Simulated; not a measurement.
# 4-layer 1T-CaBr2 (AA) in a perpendicular field, part 2 of 2

Aim: how the 4-layer 1T-CaBr2 (AA) screens a field along its normal, and what the field does to its bands. A positive field points along +c.

Plane-wave DFT, PBE-D3(BJ), built-in PAW (set soft_1); PAW set soft_1.

So far. Step 2 (Relaxing the slab): The lattice constant a goes from 4.270 to 4.213 Å.

## 3. Atoms held, field 0

A sawtooth potential applies the field, turning back in the middle of the vacuum. With the dipole correction the typed value is the field outside the slab. The induced dipole is small, so the SCF threshold is tight.

The cell differs from the one that the last finished run ended in (c 74.396 → 39.910 Å).

input.yaml

```yaml
crystal:
  lattice:
    - [4.2132897545, 0.0, 0.0]
    - [-2.1066448772, 3.6488159609, 0.0]
    - [0.0, 0.0, 39.9102656739]
  atoms:
    - { symbol: Br, position: [0.6666666667, 0.3333333333, 0.2255058905] }
    - { symbol: Ca, position: [0.0, 0.0, 0.2650670849] }
    - { symbol: Br, position: [0.3333333333, 0.6666666667, 0.3044441789] }
    - { symbol: Br, position: [0.6666666667, 0.3333333333, 0.3824282311] }
    - { symbol: Ca, position: [0.0, 0.0, 0.4217511431] }
    - { symbol: Br, position: [0.3333333333, 0.6666666667, 0.4610780867] }
    - { symbol: Br, position: [0.6666666667, 0.3333333333, 0.5389219133] }
    - { symbol: Ca, position: [0.0, 0.0, 0.5782488569] }
    - { symbol: Br, position: [0.3333333333, 0.6666666667, 0.6175717689] }
    - { symbol: Br, position: [0.6666666667, 0.3333333333, 0.6955558211] }
    - { symbol: Ca, position: [0.0, 0.0, 0.7349329151] }
    - { symbol: Br, position: [0.3333333333, 0.6666666667, 0.7744941095] }
kpoints:
  mp_grid: { grid: [12, 12, 1] }
  band_path:
    path: [[0, 0, 0], [0.5, 0, 0], [0.33333333, 0.33333333, 0], [0, 0, 0]]
    npoints: 16
hamiltonian:
  xc: pbe
  dispersion: d3bj
  pseudopotentials: { kind: paw, paw: { folder: soft_1 } }
scf:
  occupations: { method: fermi_dirac, width: 0.02585 }
  convergence: { dr2_threshold: 1.0e-10 }
efield:
  axis: 3
  dipole_correction: true
  ramp_position: 0.97
  ramp_width: 0.06
  amplitude: 0
output:
  dos: { projected: true, e_range: [-6, 5] }
  write_potential: true
  write_density: true
  volumetric_format: npy
  elf: true
```

Run with:

```
$ dft run input.yaml --threads 4 --pin off --max-ram 12288MiB --backend cpu --events-out ev --progress --plain --runs-dir out
```

Numbers of over 12 decimals in the logs are rounded to 6 here.

Output:

```text
[...]
Crystal: 12 atoms, lattice volume = 613.561 Å³
Basis set: ecut = 420 eV, 11887 PW (Γ)
Bands: 60, of which v1, the nominal top of the filled ones, is band 48 counted from 1 (47 counted from 0)
Symmetry: 6 space group operations
k-points: 19 of 144 (time reversal used)
[...]
SCF iter   1: F=—  HF=-29560.812132 eV  |F-HF|=—  |Δ(HF+E_count)|=         —  Δρ=1.52e-2  dr2=2.53e0  ethr=2.67e-3  p=0.000 e·Å  D=5.86e-14 V/Å  ΔV_dip=-0.00 eV  dr2_dipole=9.91e-13  V_vac-E_F(+/−)=6.05/6.05 eV  ⟨swp⟩=1.8  Hψ=9009  notcnv=0
efield: sawtooth ramp at fractional position 0.9700 (set: `efield.ramp_position`, or a place that a band, a saddle search or an elastic batch's reference lends), width 0.0600; the density the first Hamiltonian is built on has a dipole p = 0.000 e·Å; the dipole correction subtracts the counter field D = 5.86e-14 V/Å, which shifts the + side's vacuum level by -0.00 eV against the − side's; the planar-averaged density in the ramp window peaks in size at 2.2e-7 e/Å³
[...]
SCF iter   2: F=—  HF=-29560.315840 eV  |F-HF|=—  |Δ(HF+E_count)|=   4.96e-1  Δρ=7.51e-3  dr2=5.02e-1  ethr=2.64e-3  p=-0.000 e·Å  D=-2.08e-7 V/Å  ΔV_dip=0.00 eV  dr2_dipole=2.28e-11  V_vac-E_F(+/−)=5.48/5.48 eV  ⟨swp⟩=2.1  Hψ=1730  notcnv=0
[...]
SCF iter  10: F=-29560.392859 eV  HF=-29560.392859 eV  |F-HF|=1.42e-10  |Δ(HF+E_count)|=   1.60e-9  Δρ=1.09e-7  dr2=7.08e-11  ethr=1.00e-12  p=-0.000 e·Å  D=-5.00e-8 V/Å  ΔV_dip=0.00 eV  dr2_dipole=2.71e-13  V_vac-E_F(+/−)=5.01/5.01 eV  ⟨swp⟩=16.1  Hψ=5580  notcnv=0
the search or the solves at the SCF's close seem to have found levels that the self-consistency loop had missed (the run counts 1). By its estimate they hold under 1e-12 electrons; where the run keeps them, the occupations were computed again with them
SCF 1 converged in 10 iterations: F = -29560.392859 eV  dr2 = 7.08e-11
[...]
NSCF: frozen V_eff on 49 k-points
efield: sawtooth ramp at fractional position 0.9700 (kept from the solve that this one continues, or follows in the run), width 0.0600; the density the first Hamiltonian is built on has a dipole p = -0.000 e·Å; the dipole correction subtracts the counter field D = -5.00e-8 V/Å, which shifts the + side's vacuum level by +0.00 eV against the − side's; the planar-averaged density in the ramp window peaks in size at 2.7e-7 e/Å³
[...]
SCF converged after 10 iterations
Free energy (F): -29560.392859 eV
[...]
Internal energy: -29560.392859 eV  (E = F + TS)
E sigma→0 (E₀):  -29560.392859 eV
Fermi energy:    1.029960 eV
Dipole field:    D = 0.000000 V/Å  (p = 0.000001 e·Å, saw-weighted, corrected)
Work function:   Φ+ = 5.0104 eV   Φ− = 5.0104 eV
Levels:          The Fermi level and band energies are counted from a zero that moves with the ramp; work functions are not
[...]
--- Band table (eV; the first three rows and the last of 19) ---
  k-point 0: bands = [... 44 lower, -1.5226, -1.5226, -1.5076, -1.2434, 3.5969, 3.7810, 4.0017, 4.1147, ... 8 higher]
  k-point 1: bands = [... 44 lower, -1.5818, -1.5545, -1.4330, -1.2503, 3.8073, 3.9446, 4.0452, 4.0941, ... 8 higher]
  k-point 2: bands = [... 44 lower, -1.6426, -1.5890, -1.4355, -1.3218, 3.8309, 3.8739, 3.9266, 3.9696, ... 8 higher]
  k-point 18: bands = [... 44 lower, -1.9989, -1.9989, -1.8969, -1.8969, 4.3453, 4.4341, 4.5382, 4.6168, ... 8 higher]
```

It took 35 s on 4 threads of Intel Xeon Platinum 8488C (Sapphire Rapids), shared host; peak memory 1.9 GiB.

The column dr2 measures how far the density is from self-consistency, as an energy; F and HF (Harris–Foulkes) agree once it is small.

Numbers from this step:

```
dipole along the normal            : 1.19e-6 e·Å
gap along the path                 : 4.537 eV
smallest direct gap along the path : 4.840 eV
ionisation energy, upper face      : 7.283 eV
electron affinity, upper face      : 2.746 eV
gap, the smaller of path and mesh  : 4.537 eV
```

Running mean over a fixed 2.5 Å (it still follows the layers) of the planar mean; the ramp of the sawtooth is left out. The electron's electrostatic potential energy less the Fermi level by z:

z (Å), electron's electrostatic potential energy less the Fermi level (eV) and a bar from the least value:
```
        4       5.01 ##############################
        5       5.01 ##############################
        6       4.99 ##############################
        7       4.55 #############################
        8       1.01 ##################
        9      -2.56 ########
       10      -5.27 
       11      -5.15 
       12      -3.26 ######
       13       0.14 ################
       14       1.40 ####################
       15      -1.68 ###########
       16      -5.24 
       17      -4.92 #
       18      -4.32 ###
       19      -0.66 ##############
       20       1.71 ####################
       21      -0.93 #############
       22      -4.65 ##
       23      -4.88 #
       24      -5.08 #
       25      -1.39 ###########
       26       1.59 ####################
       27      -0.15 ###############
       28      -3.65 #####
       29      -5.05 #
       30      -5.31 
       31      -2.21 #########
       32       1.41 ####################
       33       4.67 #############################
       34       5.00 ##############################
       35       5.01 ##############################
       36       5.01 ##############################
```

The density of states has structure finer than the step of the table below, so its rows give means over 0.25 eV, whole bins alone (the curve runs from -6 to 2.88 eV). Peaks (eV: height): -4.240: 52.3, -4.020: 31.9, -3.900: 35.2, -3.380: 59.7, -3.300: 66.7, -3.110: 45.6, -3.020: 35.9.

Table of density of states by energy, zero at the Fermi level of the run, which the smearing sets inside the gap; means over each step:

energy (eV), density of states (states/eV a cell) and a bar:
```
    -5.00        0.0 
    -4.75        1.1 #
    -4.50       14.8 ############
    -4.25       26.0 #####################
    -4.00       15.7 #############
    -3.75       13.2 ###########
    -3.50       27.7 ######################
    -3.25       37.3 ##############################
    -3.00       30.7 #########################
    -2.75       22.1 ##################
    -2.50        5.4 ####
    -2.25        1.2 #
    -2.00        0.0 
    -1.75        0.0 
    -1.50        0.0 
    -1.25        0.0 
    -1.00        0.0 
    -0.75        0.0 
    -0.50        0.0 
    -0.25        0.0 
     0.00        0.0 
     0.25        0.0 
     0.50        0.0 
     0.75        0.0 
     1.00        0.0 
     1.25        0.0 
     1.50        0.0 
     1.75        0.0 
     2.00        0.0 
     2.25        0.8 #
     2.50        7.0 ######
     2.75       10.9 #########
```

Projected DOS per atom over height of the atomic layer and energy from the Fermi level. Layers: Br Ca Br Br Ca Br Br Ca Br Br Ca Br from below.

Ten even steps from '_' (0.00 states/eV) to '@' (4.61 states/eV), each cell a mean:
```
________________________
________________________
________________________
________________________
________________________
________________________
________________________
________________________
________________________
________________________
________________________
________________________
________________________
::__::::__::::__::::__::
##__####__####__####__##
@@__%%%%__%%%%__%%%%__@@
==__::--__----__--::__==
==__**==__++++__==**__==
..__::::__::::__::::__..
________________________
________________________
________________________
```
Columns: height of the atomic layer (Å) from 9 to 30.9 (not evenly spaced); rows upwards: energy from the Fermi level (eV) from -5.96 to 2.86.

The electronic bands at the labelled points (eV, zero at the Fermi level of the run, which the smearing sets inside the gap):

```csv
point,band 45,band 46,band 47,band 48,band 49,band 50,band 51,band 52
Γ,-2.55,-2.55,-2.54,-2.27,2.57,2.75,2.97,3.08
halfway,-2.75,-2.66,-2.57,-2.48,2.60,2.66,2.72,2.77
M,-3.08,-3.02,-2.90,-2.81,2.26,2.32,2.40,2.45
halfway,-3.02,-3.00,-2.93,-2.86,2.70,2.74,2.79,2.83
K,-3.03,-3.03,-2.93,-2.93,3.32,3.40,3.51,3.59
halfway,-2.72,-2.67,-2.62,-2.59,2.98,2.99,3.00,3.01
Γ,-2.55,-2.55,-2.54,-2.27,2.57,2.75,2.97,3.08
```

Electrostatic potential energy in the ca plane at fractional y = 0.000, with atoms of Ca within 0.2 Å of it. With pseudopotentials it is smooth inside the atoms' cores, unlike the true potential.

Values in eV, 6 rows by 16 columns, each cell a mean:
```
  6   6   6   6   6   6   5   1 -28 -27   1   5   5   2 -21 -33
  6   6   6   6   6   6   5   3  -3  -3   3   5   5   3  -2  -4
  6   6   6   6   6   6   5   2   3   3   2   5   5   2   3   3
  6   6   6   6   6   6   5   2   2   2   2   5   5   3   2   2
  6   6   6   6   6   6   5   2  -8  -8   2   5   5   3  -5 -11
  6   6   6   6   6   6   5   0 -33 -32   0   5   5   2 -25 -38
```
Columns run along c (16.0 Å, from fractional 0.04 to 0.45 of the cell; values clipped at the 3rd and 97th percentile), rows up along a (4.2 Å). Atoms in or near the plane, at fractional coordinates: Ca at (0.27, 0.00), Ca at (0.42, 0.00).

ELF in the ca plane at fractional y = 0.000, with atoms of Ca within 0.2 Å of it. It is the smooth field of the valence electrons, not physical close to the nuclei.

Values, 6 rows by 16 columns, each cell a mean:
```
0.00 0.00 0.00 0.00 0.00 0.00 0.03 0.06 0.69 0.67 0.06 0.02 0.01 0.04 0.56 0.77
0.00 0.00 0.00 0.00 0.00 0.04 0.29 0.43 0.18 0.18 0.43 0.19 0.12 0.45 0.19 0.19
0.00 0.00 0.00 0.00 0.01 0.13 0.57 0.75 0.32 0.34 0.75 0.36 0.25 0.74 0.45 0.22
0.00 0.00 0.00 0.00 0.00 0.11 0.52 0.72 0.27 0.28 0.72 0.34 0.23 0.71 0.38 0.18
0.00 0.00 0.00 0.00 0.00 0.02 0.19 0.28 0.29 0.29 0.28 0.12 0.08 0.30 0.24 0.35
0.00 0.00 0.00 0.00 0.00 0.00 0.01 0.06 0.75 0.74 0.05 0.01 0.01 0.02 0.63 0.81
```
Columns run along c (16.0 Å, from fractional 0.04 to 0.45 of the cell), rows up along a (4.2 Å). Atoms in or near the plane, at fractional coordinates: Ca at (0.27, 0.00), Ca at (0.42, 0.00).

Valence density in the ca plane at fractional y = 0.000, with atoms of Ca within 0.2 Å of it. It is the smooth field of the valence electrons, not physical close to the nuclei.

Values in e/Å³, 6 rows by 16 columns, each cell a mean:
```
0.0 0.0 0.0 0.0 0.0 0.0 0.0 0.1 2.2 2.1 0.1 0.0 0.0 0.0 1.4 2.8
0.0 0.0 0.0 0.0 0.0 0.0 0.0 0.1 0.2 0.2 0.1 0.0 0.0 0.1 0.2 0.2
0.0 0.0 0.0 0.0 0.0 0.0 0.1 0.2 0.1 0.1 0.2 0.1 0.1 0.2 0.1 0.1
0.0 0.0 0.0 0.0 0.0 0.0 0.1 0.2 0.1 0.1 0.2 0.1 0.1 0.2 0.1 0.1
0.0 0.0 0.0 0.0 0.0 0.0 0.0 0.1 0.4 0.4 0.1 0.0 0.0 0.1 0.3 0.5
0.0 0.0 0.0 0.0 0.0 0.0 0.0 0.1 2.9 2.8 0.1 0.0 0.0 0.0 1.9 3.8
```
Columns run along c (16.0 Å, from fractional 0.04 to 0.45 of the cell), rows up along a (4.2 Å). Atoms in or near the plane, at fractional coordinates: Ca at (0.27, 0.00), Ca at (0.42, 0.00).

The gap is 4.54 eV, with the valence edge 7.28 eV and the conduction edge 2.75 eV under the upper vacuum level.

## 4. Atoms held, field 0.1 V/Å

input.yaml: that of step 3 with these lines changed.

```diff
@@ -35,5 +35,4 @@
   ramp_width: 0.06
-  amplitude: 0
+  amplitude: 0.1
 output:
-  dos: { projected: true, e_range: [-6, 5] }
   write_potential: true
@@ -41,2 +40 @@
   volumetric_format: npy
-  elf: true
```

Output:

```text
[...]
Crystal: 12 atoms, lattice volume = 613.561 Å³
Basis set: ecut = 420 eV, 11887 PW (Γ)
Bands: 60, of which v1, the nominal top of the filled ones, is band 48 counted from 1 (47 counted from 0)
Symmetry: 6 space group operations
k-points: 19 of 144 (time reversal used)
[...]
k-point 0: bands = [... 44 lower, -1.4774, -1.2424, -1.2424, -1.1405, 3.4316, 3.7702, 3.8767, 3.8767, ... 8 higher]
  k-point 1: bands = [... 44 lower, -1.4317, -1.3808, -1.2791, -1.1276, 3.6213, 3.8158, 3.9276, 3.9518, ... 8 higher]
  k-point 2: bands = [... 44 lower, -1.5947, -1.3998, -1.3764, -1.1649, 3.5849, 3.7895, 3.9977, 4.1534, ... 8 higher]
  k-point 18: bands = [... 44 lower, -1.9861, -1.9276, -1.7341, -1.6978, 4.1475, 4.3278, 4.3314, 4.3695, ... 8 higher]
[key lines of the parts left out:]
SCF converged after 11 iterations
Free energy (F): -29560.399989 eV
Fermi energy:    0.982547 eV
Dipole field:    D = 0.042054 V/Å  (p = 0.142594 e·Å, saw-weighted, corrected)
```

Wall time 34 s (4 threads); peak memory 1.7 GiB.

The dipole is 0.143 e·Å, and the gap 4.196 eV.

## 5. Atoms held, field -0.1 V/Å

input.yaml: that of step 4 with these lines changed.

```diff
@@ -35,3 +35,3 @@
   ramp_width: 0.06
-  amplitude: 0.1
+  amplitude: -0.1
 output:
```

Output:

```text
[...]
Crystal: 12 atoms, lattice volume = 613.561 Å³
Basis set: ecut = 420 eV, 11887 PW (Γ)
Bands: 60, of which v1, the nominal top of the filled ones, is band 48 counted from 1 (47 counted from 0)
Symmetry: 6 space group operations
k-points: 19 of 144 (time reversal used)
[...]
k-point 0: bands = [... 44 lower, -1.4774, -1.2424, -1.2424, -1.1405, 3.4316, 3.7702, 3.8767, 3.8767, ... 8 higher]
  k-point 1: bands = [... 44 lower, -1.4317, -1.3808, -1.2791, -1.1276, 3.6213, 3.8158, 3.9276, 3.9518, ... 8 higher]
  k-point 2: bands = [... 44 lower, -1.5947, -1.3998, -1.3764, -1.1649, 3.5849, 3.7895, 3.9977, 4.1534, ... 8 higher]
  k-point 18: bands = [... 44 lower, -1.9861, -1.9276, -1.7341, -1.6978, 4.1475, 4.3278, 4.3314, 4.3695, ... 8 higher]
[key lines of the parts left out:]
SCF converged after 11 iterations
Free energy (F): -29560.399989 eV
Fermi energy:    0.982547 eV
Dipole field:    D = -0.042054 V/Å  (p = -0.142594 e·Å, saw-weighted, corrected)
```

The job ended after 35 s (4 threads; peak memory 1.7 GiB; 2.3 min of CPU time).

The dipole is -0.143 e·Å, and the gap 4.196 eV.

## 6. Single point, field 0.2 V/Å

input.yaml: that of step 5 with these lines changed.

```diff
@@ -35,3 +35,3 @@
   ramp_width: 0.06
-  amplitude: -0.1
+  amplitude: 0.2
 output:
```

Output:

```text
[...]
Crystal: 12 atoms, lattice volume = 613.561 Å³
Basis set: ecut = 420 eV, 11887 PW (Γ)
Bands: 60, of which v1, the nominal top of the filled ones, is band 48 counted from 1 (47 counted from 0)
Symmetry: 6 space group operations
k-points: 19 of 144 (time reversal used)
[...]
k-point 0: bands = [... 44 lower, -1.3680, -0.9260, -0.9260, -0.9203, 3.1426, 3.5647, 3.5647, 3.6630, ... 8 higher]
  k-point 1: bands = [... 44 lower, -1.3483, -1.0778, -0.9629, -0.8875, 3.3194, 3.5189, 3.6398, 3.7841, ... 8 higher]
  k-point 2: bands = [... 44 lower, -1.4510, -1.2599, -1.0604, -0.8980, 3.2756, 3.6810, 3.8412, 3.8907, ... 8 higher]
  k-point 18: bands = [... 44 lower, -1.7771, -1.6886, -1.4765, -1.3859, 3.8511, 4.0149, 4.0193, 4.2644, ... 8 higher]
[key lines of the parts left out:]
SCF converged after 11 iterations
Free energy (F): -29560.421379 eV
Fermi energy:    0.957250 eV
Dipole field:    D = 0.084116 V/Å  (p = 0.285216 e·Å, saw-weighted, corrected)
```

Elapsed: 36 s, on 4 threads; peak memory 1.7 GiB; 2.4 min of CPU time.

The dipole is 0.285 e·Å, and the gap 3.648 eV.

## 7. Single point, field 0.3 V/Å

input.yaml: that of step 6 with these lines changed.

```diff
@@ -35,3 +35,3 @@
   ramp_width: 0.06
-  amplitude: 0.2
+  amplitude: 0.3
 output:
```

Output:

```text
[...]
Crystal: 12 atoms, lattice volume = 613.561 Å³
Basis set: ecut = 420 eV, 11887 PW (Γ)
Bands: 60, of which v1, the nominal top of the filled ones, is band 48 counted from 1 (47 counted from 0)
Symmetry: 6 space group operations
k-points: 19 of 144 (time reversal used)
[...]
k-point 0: bands = [... 44 lower, -1.2488, -0.6553, -0.6057, -0.6057, 2.8165, 3.2521, 3.2521, 3.4873, ... 8 higher]
  k-point 1: bands = [... 44 lower, -1.2283, -0.7623, -0.6422, -0.6090, 2.9866, 3.2036, 3.3271, 3.5416, ... 8 higher]
  k-point 2: bands = [... 44 lower, -1.2521, -1.0257, -0.7385, -0.6054, 2.9618, 3.4957, 3.5286, 3.5827, ... 8 higher]
  k-point 18: bands = [... 44 lower, -1.6158, -1.3759, -1.2023, -1.0550, 3.5433, 3.7016, 3.7070, 4.1581, ... 8 higher]
[key lines of the parts left out:]
SCF converged after 11 iterations
Free energy (F): -29560.457034 eV
Fermi energy:    0.947640 eV
Dipole field:    D = 0.126197 V/Å  (p = 0.427901 e·Å, saw-weighted, corrected)
```

It took 37 s on 4 threads; peak memory 1.7 GiB; 2.4 min of CPU time.

The dipole is 0.428 e·Å, and the gap 3.053 eV.

## 8. Response, atoms held

This step: plane-wave DFT, PBE-D3(BJ), built-in PAW (set soft_1); response to a field along the normal, atoms held; PAW set soft_1.

The dipoles give the slope, and the difference of two potentials shows where the field is screened.

Numbers from this step:

```
equivalent conductor thickness p/(ε₀AE) : 16.78 Å
distance between the outer atoms        : 21.91 Å
```

Table of dipole of the cell by applied field:

```csv
applied field (V/Å),dipole of the cell (e·Å)
-0.100,-0.143
0.000,1.2e-6
0.100,0.143
0.200,0.285
0.300,0.428
```

Local field over the applied field, running mean. From the potentials at -0.1 and 0.1 V/Å; running mean over 2.8 Å. Table of local field over applied field by z:

```csv
z (Å),local field over applied field
5,0.997
6,0.973
7,0.830
8,0.552
9,0.319
10,0.249
11,0.250
12,0.298
13,0.421
14,0.449
15,0.348
16,0.258
17,0.247
18,0.275
19,0.392
20,0.452
21,0.380
22,0.269
23,0.247
24,0.261
25,0.360
26,0.451
27,0.411
28,0.289
29,0.249
30,0.251
31,0.333
32,0.578
33,0.851
34,0.978
35,0.998
```

The induced electron density oscillates, so the rows of the table below give means over windows of 3.1 Å about each position, cut where the curve ends. Its maxima inside the range that stand out by 2 % of the span (Å: e/Å³ per V/Å): 8.1: 0.00339, 11.2: 0.00134, 14.5: 0.00286, 17.4: 0.00130, 20.7: 0.00289, 23.8: 0.00130, 26.9: 0.00291, 30.0: 0.00140. Its minima: 9.9: -0.00140, 13.0: -0.00291, 16.1: -0.00130, 19.2: -0.00289, 22.5: -0.00130, 25.4: -0.00286, 28.7: -0.00134, 31.8: -0.00339.

Electrons, planar mean, per unit field. Table of induced electron density by z; means over each step:

```csv
z (Å),induced electron density (e/Å³ per V/Å)
5.69,2.1e-4
8.79,9.9e-4
11.89,-5.6e-4
14.99,5.7e-4
18.09,-5.5e-4
21.19,5.6e-4
24.29,-5.3e-4
27.39,5.4e-4
30.49,-5.7e-4
33.59,-6.6e-4
```

The smaller of the gaps on the path and on the k-mesh, counted as 0 under 0.03 eV; in a wide-gap layer a fall can come from a state in the tilted vacuum. Table of gap by applied field:

```csv
applied field (V/Å),gap (eV)
-0.100,4.20
0.000,4.54
0.100,4.20
0.200,3.65
0.300,3.05
```

By hand: between -0.1 and 0.1 V/Å the dipole changes by 0.2852 e·Å, a slope of 1.426 e·Å²/V. A perfect conductor of thickness t has p = ε₀AEt, so t = 180.95 × 1.426 / 15.374 = 16.78 Å (e/ε₀ = 180.95 V·Å, A in Å²).

The induced dipole is that of a conductor 16.78 Å thick.

## 9. Summary of results

| Item | Value |
| --- | --- |
| gap without field | 4.54 eV |
| ionisation energy, upper face | 7.28 eV |
| electron affinity, upper face | 2.75 eV |
| equivalent conductor thickness, atoms held | 16.8 Å |

**Reading.** The induced dipole equals that of a perfect conductor 16.78 Å thick, while the outer atoms lie 21.91 Å apart; an out-of-plane ε follows only once a thickness t is chosen, by 1 − 1/ε = 16.78 Å / t. The gap goes from 4.54 eV to 3.05 eV at 0.3 V/Å. In a field the lowest empty level of a wide-gap layer can be a state in the vacuum, whose place depends on the cell. With the field reversed the gap is 4.20 eV at -0.1 V/Å. Semilocal functionals give gaps that are too small, and excitons are not included. Spin-orbit coupling is left out.

[Logs are printed without paths, hosts, clocks, repeated set-up lines and the standing remarks that a program may print on its own settings, such as how far it seeks lower states.]

[Hosts, paths, dates, database ids (printed as entryN), source tags and the programs' standing remarks are cut or masked in the printed files.]

[Maps of the electrostatic potential energy from the program leave out the sawtooth potential of an applied field or a dipole correction, so their vacuum need not be flat; planar profiles and work functions include it.]
